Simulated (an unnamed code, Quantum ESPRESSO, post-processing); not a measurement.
Computed results, one entry a study.

```cif
data_sn10h
_symmetry_space_group_name_H-M 'P 1'
_symmetry_Int_Tables_number 1
_cell_length_a 7.5000
_cell_length_b 7.5000
_cell_length_c 27.9768
_cell_angle_alpha 90.000
_cell_angle_beta 90.000
_cell_angle_gamma 90.000
_cell_volume 1573.69
loop_
_atom_site_label
_atom_site_type_symbol
_atom_site_fract_x
_atom_site_fract_y
_atom_site_fract_z
_atom_site_occupancy
Sn1 Sn 0.50000 0.50000 0.00000 1
Sn2 Sn 0.50000 0.50000 0.09830 1
Sn3 Sn 0.50000 0.50000 0.19659 1
Sn4 Sn 0.50000 0.50000 0.29489 1
Sn5 Sn 0.50000 0.50000 0.39318 1
H6 H 0.50000 0.50000 0.45085 1
Sn7 Sn 0.50000 0.50000 0.50852 1
Sn8 Sn 0.50000 0.50000 0.60682 1
Sn9 Sn 0.50000 0.50000 0.70511 1
Sn10 Sn 0.50000 0.50000 0.80341 1
Sn11 Sn 0.50000 0.50000 0.90170 1
_calc_subject 'Sn chain with one H atom in line: ballistic transmission'
_calc_method 'plane-wave DFT, PBE, GBRV ultrasoft pseudopotentials (and 3 further levels or steps)'
_calc_program 'Quantum ESPRESSO 7.5, the unnamed code and post-processing'
_calc_settings_of_one_run 'cutoff 34 Ry, smearing, Marzari-Vanderbilt smearing, smearing width 0.01 Ry, SCF threshold 1.00e-7 Ry, gbrv-pbe-1.5 potentials, 1×1×3 k-mesh, mpi ranks 2, pools 1, omp threads 1'
_calc_notes 'The geometry is as built, not relaxed, and the leads are short.'
_calc_conductance_from_t_at_the_fermi_level_a_cell '2.83 G₀'
_calc_lead_channels_per_spin '3.00'
_calc_the_same_conductance_by_dft '2.82 G₀'
```

```cif
data_c13n
_symmetry_space_group_name_H-M 'P 1'
_symmetry_Int_Tables_number 1
_cell_length_a 7.5000
_cell_length_b 7.5000
_cell_length_c 16.6400
_cell_angle_alpha 90.000
_cell_angle_beta 90.000
_cell_angle_gamma 90.000
_cell_volume 936.00
loop_
_atom_site_label
_atom_site_type_symbol
_atom_site_fract_x
_atom_site_fract_y
_atom_site_fract_z
_atom_site_occupancy
C1 C 0.50000 0.50000 0.00000 1
C2 C 0.50000 0.50000 0.07692 1
C3 C 0.50000 0.50000 0.15385 1
C4 C 0.50000 0.50000 0.23077 1
C5 C 0.50000 0.50000 0.30769 1
C6 C 0.50000 0.50000 0.38462 1
C7 C 0.50000 0.50000 0.46154 1
N8 N 0.65412 0.50000 0.46154 1
C9 C 0.50000 0.50000 0.53846 1
C10 C 0.50000 0.50000 0.61538 1
C11 C 0.50000 0.50000 0.69231 1
C12 C 0.50000 0.50000 0.76923 1
C13 C 0.50000 0.50000 0.84615 1
C14 C 0.50000 0.50000 0.92308 1
_calc_subject 'Ballistic transmission: C chain with a N atom on top of one atom'
_calc_method 'plane-wave DFT, PBE, GBRV ultrasoft pseudopotentials (and 2 further levels or steps)'
_calc_program 'Quantum ESPRESSO 7.5, the unnamed code and post-processing'
_calc_settings_of_one_run 'cutoff 34 Ry, smearing, Marzari-Vanderbilt smearing, smearing width 0.01 Ry, SCF threshold 1.00e-7 Ry, gbrv-pbe-1.5 potentials, 1×1×3 k-mesh, mpi ranks 2, pools 1, omp threads 1'
_calc_notes 'This run has no spin polarisation although its electron count is odd. The geometry is as built, not relaxed, and the leads are short.'
_calc_conductance_by_pwcond_in_doubt '0.0148 G₀'
_calc_conductance_by_dft '0.983 G₀'
```

Measured cost of this study's runs, whether or not they are used above (PBE), on shared hosts:

| program | run | formula | atoms | k-mesh | cutoff | hardware | runs | wall time |
| --- | --- | --- | --- | --- | --- | --- | --- | --- |
| unnamed code | SCF and transmission | C13N | 14 | 1×1×4 | 420 eV | 2 threads of Arm Neoverse V2 | 1 | 25 s |
| unnamed code | SCF and transmission | Sn10H | 11 | 1×1×4 | 420 eV | 2 threads of Arm Neoverse V2 | 1 | 65 s |

Each time is that of one step. Some steps read the files of earlier runs, which need not all be listed here.

[Logs are printed without paths, hosts, clocks, repeated set-up lines and the standing remarks that a program may print on its own settings, such as how far it seeks lower states.]

[Hosts, paths, dates, database ids (printed as entryN), source tags and the programs' standing remarks are cut or masked in the printed files.]

[Maps of the electrostatic potential energy from the unnamed code leave out the sawtooth potential of an applied field or a dipole correction, so their vacuum need not be flat; planar profiles and work functions include it.]
